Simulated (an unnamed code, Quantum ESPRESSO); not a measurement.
# V(110), 5 layers, one monolayer of In on top sites: vacuum level and surface dipole, part 3 of 10

Aim: the work function of each face of V(110), 5 layers, one monolayer of In on top sites, and how it moves with functional, pseudopotentials and boundary condition.

Quantum ESPRESSO 7.5; plane-wave DFT, PBE, GBRV ultrasoft pseudopotentials; geometry and cross-check by the unnamed code with PAW datasets.

So far. Step 4 (Electrostatic potential): The vacuum is flat to 0.5 meV/Å, so its level is well defined. Inside the slab the curve depends on the local part of the pseudopotentials; only the vacuum level has a meaning of its own. Step 5 (Macroscopic average): Where the running mean is not flat inside, average.x's window, rounded to the grid, doesn't match the spacings there.

### 6. Density by pp.x

plot_num = 0 writes the valence density.

Input file rho.in:

```
&inputpp
  prefix = 'scf'
  outdir = './out'
  filplot = 'rho.dat'
  plot_num = 0
/
```

Command:

```bash
OMP_NUM_THREADS=1 mpirun -n 4 pp.x -in rho.in > rho.out
```

What it wrote:

```text
[banner, memory and clock lines left out]
Program POST-PROC v.7.5 starts

          URL

     ./out/scf.save/

     IMPORTANT: XC functional enforced from input :
     Exchange-correlation= PBE
                           (   1   4   3   4   0   0   0)
     Any further DFT definition will be discarded
     Please, verify this is what you really want

     Check: negative core charge=   -0.000003

     negative rho (up, down):  8.660E-03 0.000E+00

     Adding external electric field

     Computed dipole along edir(3) :
        Dipole                0.0853 Ry au,          0.2168 Debye
        Dipole field          0.0009 Ry au,

        Potential amp.       -0.0894 Ry
        Total length         49.9647 bohr

     Calling punch_plot, plot_num =   0
     Writing data to file  rho.dat
     Message from routine chdens:
     namelist plot not found or invalid, exiting
```

Hardware: 4 MPI ranks of Arm Neoverse V1, shared host.

Read from the output:

```
electrons by integration : 78.00 e
```

The valence density, planar mean oscillates, so the rows of the table below give means over windows of 1 Å about each position, cut where the curve ends. Its maxima inside the range that stand out by 2 % of the span (Å: e/Å³): 8.4: 1.90, 10.4: 1.89, 12.6: 1.90, 14.6: 1.89, 16.8: 1.92, 19.6: 1.79. Its minima: 9.4: 0.269, 11.5: 0.267, 13.7: 0.279, 15.7: 0.304, 18.1: 0.119.

Mean over planes. Table of valence density, planar mean by z; means over each step:

| z (Å) | valence density, planar mean (e/Å³) |
| --- | --- |
| 4 | 1.0e-4 |
| 5 | 0.00106 |
| 6 | 0.0102 |
| 7 | 0.0849 |
| 8 | 1.28 |
| 9 | 0.673 |
| 10 | 1.09 |
| 11 | 0.885 |
| 12 | 0.874 |
| 13 | 1.11 |
| 14 | 0.731 |
| 15 | 1.26 |
| 16 | 0.707 |
| 17 | 1.27 |
| 18 | 0.143 |
| 19 | 0.678 |
| 20 | 1.17 |
| 21 | 0.106 |
| 22 | 0.00896 |
| 23 | 7.0e-4 |
| 24 | 5.4e-5 |

Valence density in the ca plane at fractional y = 0.000, with atoms of V and In within 0.2 Å of it. It is the smooth field of the valence electrons, not physical close to the nuclei.

Ten steps, logarithmic in the rise over the least value, from '0' (0.00 × 1e0 e/Å³) to '9' (9.89 × 1e0 e/Å³), each cell a mean:
```
22223699843222235999622258997310000000000000
22223478632222234687421246775310000000000000
22222334322222223343211223443210000000000000
33222233222233222332211123332210000000000000
23222233322233222333211123443210000000000000
22222356432222223565321235664210000000000000
22223699843222235899522257986310000000000000
22223799953222236989732358997420000000000000
```
Columns run along c (16.0 Å, from fractional 0.37 to 0.95 of the cell), rows up along a (2.6 Å). Atoms in or near the plane, at fractional coordinates: V at (0.46, 0.00), V at (0.61, 0.00), In at (0.71, 0.00).

The density integrates to 78.000 electrons, as the 78 of the input ask.

### 7. Projected density of states

projwfc.x splits the states by atom and orbital; the spilling says how much the atomic basis misses.

Input file pdos.in:

```
&projwfc
  prefix = 'scf'
  outdir = './out'
  filpdos = 'pdos'
  Emin = -2.056
  Emax = 9.944
  DeltaE = 0.1
  ngauss = 0
  degauss = 0.01
/
```

Command:

```bash
OMP_NUM_THREADS=1 mpirun -n 4 projwfc.x -in pdos.in > pdos.out
```

What it wrote:

```text
[banner, memory and clock lines left out]
Program PROJWFC v.7.5 starts

          URL

     ./out/scf.save/

     IMPORTANT: XC functional enforced from input :
     Exchange-correlation= PBE
                           (   1   4   3   4   0   0   0)
     Any further DFT definition will be discarded
     Please, verify this is what you really want

     Check: negative core charge=   -0.000003

     negative rho (up, down):  8.660E-03 0.000E+00

     Adding external electric field

     Computed dipole along edir(3) :
        Dipole                0.0853 Ry au,          0.2168 Debye
        Dipole field          0.0009 Ry au,

        Potential amp.       -0.0894 Ry
        Total length         49.9647 bohr

     Gaussian broadening (read from input): ngauss,degauss=   0    0.010000

     Calling projwave ....
     one sub-group per band group will be used

     linear algebra parallelized on   4 procs

  Problem Sizes
  natomwfc =           59
  nx       =           30
  nbnd     =           47
  nkstot   =           74
  npwx     =         1366
  nkb      =          108

     Atomic states used for projection
     (read from pseudopotential files):

     state #   1: atom   1 (V  ), wfc  1 (l=0 m= 1)
     state #   2: atom   1 (V  ), wfc  2 (l=1 m= 1)
     state #   3: atom   1 (V  ), wfc  2 (l=1 m= 2)
     state #   4: atom   1 (V  ), wfc  2 (l=1 m= 3)
     state #   5: atom   1 (V  ), wfc  3 (l=0 m= 1)
     state #   6: atom   1 (V  ), wfc  4 (l=2 m= 1)
     state #   7: atom   1 (V  ), wfc  4 (l=2 m= 2)
     state #   8: atom   1 (V  ), wfc  4 (l=2 m= 3)
     state #   9: atom   1 (V  ), wfc  4 (l=2 m= 4)
     state #  10: atom   1 (V  ), wfc  4 (l=2 m= 5)
     state #  11: atom   2 (V  ), wfc  1 (l=0 m= 1)
     state #  12: atom   2 (V  ), wfc  2 (l=1 m= 1)
     state #  13: atom   2 (V  ), wfc  2 (l=1 m= 2)
     state #  14: atom   2 (V  ), wfc  2 (l=1 m= 3)
     state #  15: atom   2 (V  ), wfc  3 (l=0 m= 1)
     state #  16: atom   2 (V  ), wfc  4 (l=2 m= 1)
     state #  17: atom   2 (V  ), wfc  4 (l=2 m= 2)
     state #  18: atom   2 (V  ), wfc  4 (l=2 m= 3)
     state #  19: atom   2 (V  ), wfc  4 (l=2 m= 4)
     state #  20: atom   2 (V  ), wfc  4 (l=2 m= 5)
     state #  21: atom   3 (V  ), wfc  1 (l=0 m= 1)
     state #  22: atom   3 (V  ), wfc  2 (l=1 m= 1)
     state #  23: atom   3 (V  ), wfc  2 (l=1 m= 2)
     state #  24: atom   3 (V  ), wfc  2 (l=1 m= 3)
     state #  25: atom   3 (V  ), wfc  3 (l=0 m= 1)
     state #  26: atom   3 (V  ), wfc  4 (l=2 m= 1)
     state #  27: atom   3 (V  ), wfc  4 (l=2 m= 2)
     state #  28: atom   3 (V  ), wfc  4 (l=2 m= 3)
     state #  29: atom   3 (V  ), wfc  4 (l=2 m= 4)
     state #  30: atom   3 (V  ), wfc  4 (l=2 m= 5)
     state #  31: atom   4 (V  ), wfc  1 (l=0 m= 1)
     state #  32: atom   4 (V  ), wfc  2 (l=1 m= 1)
     state #  33: atom   4 (V  ), wfc  2 (l=1 m= 2)
     state #  34: atom   4 (V  ), wfc  2 (l=1 m= 3)
     state #  35: atom   4 (V  ), wfc  3 (l=0 m= 1)
     state #  36: atom   4 (V  ), wfc  4 (l=2 m= 1)
     state #  37: atom   4 (V  ), wfc  4 (l=2 m= 2)
     state #  38: atom   4 (V  ), wfc  4 (l=2 m= 3)
     state #  39: atom   4 (V  ), wfc  4 (l=2 m= 4)
     state #  40: atom   4 (V  ), wfc  4 (l=2 m= 5)
     state #  41: atom   5 (V  ), wfc  1 (l=0 m= 1)
     state #  42: atom   5 (V  ), wfc  2 (l=1 m= 1)
     state #  43: atom   5 (V  ), wfc  2 (l=1 m= 2)
     state #  44: atom   5 (V  ), wfc  2 (l=1 m= 3)
     state #  45: atom   5 (V  ), wfc  3 (l=0 m= 1)
     state #  46: atom   5 (V  ), wfc  4 (l=2 m= 1)
     state #  47: atom   5 (V  ), wfc  4 (l=2 m= 2)
     state #  48: atom   5 (V  ), wfc  4 (l=2 m= 3)
     state #  49: atom   5 (V  ), wfc  4 (l=2 m= 4)
     state #  50: atom   5 (V  ), wfc  4 (l=2 m= 5)
     state #  51: atom   6 (In ), wfc  1 (l=2 m= 1)
     state #  52: atom   6 (In ), wfc  1 (l=2 m= 2)
     state #  53: atom   6 (In ), wfc  1 (l=2 m= 3)
     state #  54: atom   6 (In ), wfc  1 (l=2 m= 4)
     state #  55: atom   6 (In ), wfc  1 (l=2 m= 5)
     state #  56: atom   6 (In ), wfc  2 (l=0 m= 1)
     state #  57: atom   6 (In ), wfc  3 (l=1 m= 1)
     state #  58: atom   6 (In ), wfc  3 (l=1 m= 2)
     state #  59: atom   6 (In ), wfc  3 (l=1 m= 3)

[... projections of each state ...]
Lowdin Charges:

     Atom #   1: total charge =  12.8944, s =  2.8708,
     Atom #   1: total charge =  12.8944, p =  5.9908, pz=  1.9977, px=  1.9956, py=  1.9974,
     Atom #   1: total charge =  12.8944, d =  4.0328, dz2=  0.7663, dxz=  0.7434, dyz=  0.8306, dx2-y2=  0.7927, dxy=  0.8998,
     Atom #   2: total charge =  12.8539, s =  2.8352,
     Atom #   2: total charge =  12.8539, p =  5.9924, pz=  1.9975, px=  1.9974, py=  1.9975,
     Atom #   2: total charge =  12.8539, d =  4.0263, dz2=  0.8073, dxz=  0.7145, dyz=  0.8860, dx2-y2=  0.7558, dxy=  0.8626,
     Atom #   3: total charge =  12.8563, s =  2.8250,
     Atom #   3: total charge =  12.8563, p =  5.9921, pz=  1.9972, px=  1.9976, py=  1.9974,
     Atom #   3: total charge =  12.8563, d =  4.0392, dz2=  0.8337, dxz=  0.7278, dyz=  0.8547, dx2-y2=  0.7711, dxy=  0.8519,
     Atom #   4: total charge =  12.8487, s =  2.7969,
     Atom #   4: total charge =  12.8487, p =  5.9910, pz=  1.9966, px=  1.9976, py=  1.9968,
     Atom #   4: total charge =  12.8487, d =  4.0608, dz2=  0.8086, dxz=  0.7255, dyz=  0.9265, dx2-y2=  0.7453, dxy=  0.8548,
     Atom #   5: total charge =  12.8533, s =  2.8097,
     Atom #   5: total charge =  12.8533, p =  5.9900, pz=  1.9965, px=  1.9962, py=  1.9972,
     Atom #   5: total charge =  12.8533, d =  4.0536, dz2=  0.8541, dxz=  0.7042, dyz=  0.7660, dx2-y2=  0.7978, dxy=  0.9316,
     Atom #   6: total charge =  13.0258, s =  1.1186,
     Atom #   6: total charge =  13.0258, p =  1.9520, pz=  0.6809, px=  0.6797, py=  0.5914,
     Atom #   6: total charge =  13.0258, d =  9.9551, dz2=  1.9921, dxz=  1.9963, dyz=  1.9975, dx2-y2=  1.9898, dxy=  1.9795,
     Spilling Parameter:   0.0086
```

Hardware: 4 MPI ranks.

This step gave:

* spilling of the projection: 0.0086

Projected DOS an atom over height of the atomic layer and energy from the Fermi level. Columns are the atomic layers from the bottom up.

Ten even steps from '_' (0.00 states/eV) to '@' (2.48 states/eV), each cell a mean:
```
**--::::==..
==::::::==..
**------##::
@@**##**##..
@@**##****__
%%%%%%####..
----====++..
--------==::
==**==**++::
::======--..
..::::::....
__......____
__________..
__________..
____________
____________
__________..
__________..
____________
____________
__________..
__________..
```
Columns: height of the atomic layer (Å) from 8.3 to 19.7 (not evenly spaced); rows upwards: energy from the Fermi level (eV) from -8.00 to 1.30.

The atomic orbitals miss 0.9 % of the occupied states; for empty states the projections can miss much more.

### 8. SCF with pw.x, with startingpot = atomic

A first try, with the settings that serve most slabs.

Input file esm.try.in:

```
&control
  prefix = 'esm'
  outdir = './out'
  pseudo_dir = './pseudo'
  calculation = 'scf'
  tprnfor = .true.
/
&system
  ibrav = 0
  nat = 6
  ntyp = 2
  ecutwfc = 40
  ecutrho = 200
  occupations = 'smearing'
  smearing = 'mv'
  degauss = 0.02
  assume_isolated = 'esm'
  esm_bc = 'bc1'
/
&electrons
  conv_thr = 1e-07
  mixing_beta = 0.4
  electron_maxstep = 120
  mixing_mode = 'local-TF'
/
ATOMIC_SPECIES
  V   50.9415  v_pbe_v1.4.uspp.F.UPF
  In  114.8180  in_pbe_v1.4.uspp.F.UPF
CELL_PARAMETERS angstrom
  2.13546247920000 -1.51000000000000 0.00000000000000
  2.13546247920000 1.51000000000000 0.00000000000000
  0.00000000000000 0.00000000000000 27.54184991670000
ATOMIC_POSITIONS crystal
  V   0.000000000000 0.000000000000 -0.206244900991
  V   0.500000000000 0.500000000000 -0.128709714191
  V   0.000000000000 0.000000000000 -0.051174527391
  V   0.500000000000 0.500000000000 0.024901396868
  V   -0.000000000000 -0.000000000000 0.098455375879
  In  -0.000000000000 -0.000000000000 0.206244900991
K_POINTS automatic
  12 12 1 0 0 0
```

Command:

```bash
OMP_NUM_THREADS=1 mpirun -n 4 pw.x -nk 4 -in esm.try.in > esm.try.out
```

What it wrote:

```text
[banner, memory and clock lines left out]
Program PWSCF v.7.5 starts

          URL

     Message from routine setup:
     using ibrav=0 with symmetry is DISCOURAGED, use correct ibrav instead

     G-vector sticks info

     bravais-lattice index     =            0
     lattice parameter (alat)  =       4.9424  a.u.
     unit-cell volume          =    1198.6395 (a.u.)^3
     number of atoms/cell      =            6
     number of atomic types    =            2
     number of electrons       =        78.00
     number of Kohn-Sham states=           47
     kinetic-energy cutoff     =      40.0000  Ry
     charge density cutoff     =     200.0000  Ry
     scf convergence threshold =      1.0E-07
     mixing beta               =       0.4000
     number of iterations used =            8  local-TF  mixing
     Exchange-correlation=  SLA  PW   PBX  PBC
                           (   1   4   3   4   0   0   0)

     Effective Screening Medium Method
     Boundary Conditions: Vacuum-Slab-Vacuum
     total charge in unit cell        =   0.0000
     grid points for fit at edges     =        4

     celldm(1)=   4.942384  celldm(2)=   0.000000  celldm(3)=   0.000000
     celldm(4)=   0.000000  celldm(5)=   0.000000  celldm(6)=   0.000000

     crystal axes: (cart. coord. in units of alat)
               a(1) = (   0.816497  -0.577350   0.000000 )
               a(2) = (   0.816497   0.577350   0.000000 )
               a(3) = (   0.000000   0.000000  10.530659 )

     reciprocal axes: (cart. coord. in units 2 pi/alat)
               b(1) = (  0.612372 -0.866025  0.000000 )
               b(2) = (  0.612372  0.866025 -0.000000 )
               b(3) = ( -0.000000  0.000000  0.094961 )

     PseudoPot. # 1 for V  read from file:
     ./pseudo/v_pbe_v1.4.uspp.F.UPF
     Pseudo is Ultrasoft + core correction, Zval = 13.0
     Generated by new atomic code, or converted to UPF format
     Using radial grid of  853 points,  6 beta functions with:
                l(1) =   0
                l(2) =   0
                l(3) =   1
                l(4) =   1
                l(5) =   2
                l(6) =   2
     Q(r) pseudized with  8 coefficients,  rinner =    1.100   1.100   1.100
                                                       1.100   1.100

     PseudoPot. # 2 for In read from file:
     ./pseudo/in_pbe_v1.4.uspp.F.UPF
     Pseudo is Ultrasoft + core correction, Zval = 13.0
     Generated by new atomic code, or converted to UPF format
     Using radial grid of  889 points,  6 beta functions with:
                l(1) =   0
                l(2) =   0
                l(3) =   1
                l(4) =   1
                l(5) =   2
                l(6) =   2
     Q(r) pseudized with  6 coefficients,  rinner =    1.400   1.400   1.400
                                                       1.400   1.400

[...]
c_bands:  3 eigenvalues not converged
     c_bands:  2 eigenvalues not converged
     c_bands:  1 eigenvalues not converged
     c_bands:  4 eigenvalues not converged
     c_bands:  3 eigenvalues not converged
     c_bands:  1 eigenvalues not converged
     c_bands:  5 eigenvalues not converged
     c_bands:  2 eigenvalues not converged
     c_bands:  1 eigenvalues not converged
     c_bands:  3 eigenvalues not converged
     ethr =  4.02E-03,  avg # of iterations = 19.0

     negative rho (up, down):  2.203E-01 0.000E+00

     total energy              =    -861.28286148 Ry
     estimated scf accuracy    <     381.98007318 Ry

     iteration #114     ecut=    40.00 Ry     beta= 0.40
     Davidson diagonalization with overlap
     ethr =  4.02E-03,  avg # of iterations =  1.6

     negative rho (up, down):  8.146E-02 0.000E+00

     total energy              =    -856.67861536 Ry
     estimated scf accuracy    <     315.25260952 Ry

     iteration #115     ecut=    40.00 Ry     beta= 0.40
     Davidson diagonalization with overlap
     ethr =  4.02E-03,  avg # of iterations =  5.5

     negative rho (up, down):  1.541E-01 0.000E+00

     total energy              =    -858.14791425 Ry
     estimated scf accuracy    <      13.37635065 Ry

     iteration #116     ecut=    40.00 Ry     beta= 0.40
     Davidson diagonalization with overlap
     c_bands:  4 eigenvalues not converged
     c_bands:  1 eigenvalues not converged
     ethr =  4.02E-03,  avg # of iterations = 11.7

     negative rho (up, down):  1.663E-01 0.000E+00

     total energy              =    -858.69461147 Ry
     estimated scf accuracy    <      12.68141699 Ry

     iteration #117     ecut=    40.00 Ry     beta= 0.40
     Davidson diagonalization with overlap
     ethr =  4.02E-03,  avg # of iterations =  1.5

     negative rho (up, down):  1.682E-01 0.000E+00

     total energy              =    -859.32608742 Ry
     estimated scf accuracy    <      61.57650957 Ry

     iteration #118     ecut=    40.00 Ry     beta= 0.40
     Davidson diagonalization with overlap
     ethr =  4.02E-03,  avg # of iterations =  1.0

     negative rho (up, down):  2.881E-01 0.000E+00

     total energy              =    -858.61431545 Ry
     estimated scf accuracy    <      38.24437061 Ry

     iteration #119     ecut=    40.00 Ry     beta= 0.40
     Davidson diagonalization with overlap
     ethr =  4.02E-03,  avg # of iterations =  1.1

     negative rho (up, down):  3.460E-01 0.000E+00

     total energy              =    -859.87790274 Ry
     estimated scf accuracy    <       7.34218324 Ry

     iteration #120     ecut=    40.00 Ry     beta= 0.40
     Davidson diagonalization with overlap
     ethr =  4.02E-03,  avg # of iterations =  1.1

     negative rho (up, down):  4.962E-01 0.000E+00

     total energy              =    -859.72785196 Ry
     estimated scf accuracy    <      23.30896953 Ry

     End of self-consistent calculation

     convergence NOT achieved after 120 iterations: stopping

     XML data file, charge density

Note: The following floating-point exceptions are signalling: IEEE_DIVIDE_BY_ZERO IEEE_UNDERFLOW_FLAG
Note: The following floating-point exceptions are signalling: IEEE_DIVIDE_BY_ZERO IEEE_UNDERFLOW_FLAG
Note: The following floating-point exceptions are signalling: IEEE_DIVIDE_BY_ZERO IEEE_UNDERFLOW_FLAG
Note: The following floating-point exceptions are signalling: IEEE_DIVIDE_BY_ZERO IEEE_UNDERFLOW_FLAG
```

The run ended without convergence. The estimated SCF accuracy went from 1.47e+04 Ry in the first cycle kept to 3.13 Ry at best and 23.3 Ry in the last.

From atomic densities this run did not converge under open boundaries; a start from the density of a periodic run is one way round.

(Continued in part 4 of 10.)

[Logs are printed without paths, hosts, clocks, repeated set-up lines and the standing remarks that a program may print on its own settings, such as how far it seeks lower states.]

[Hosts, paths, dates, database ids (printed as entryN), source tags and the programs' standing remarks are cut or masked in the printed files.]

[Maps of the electrostatic potential energy from the unnamed code leave out the sawtooth potential of an applied field or a dipole correction, so their vacuum need not be flat; planar profiles and work functions include it.]
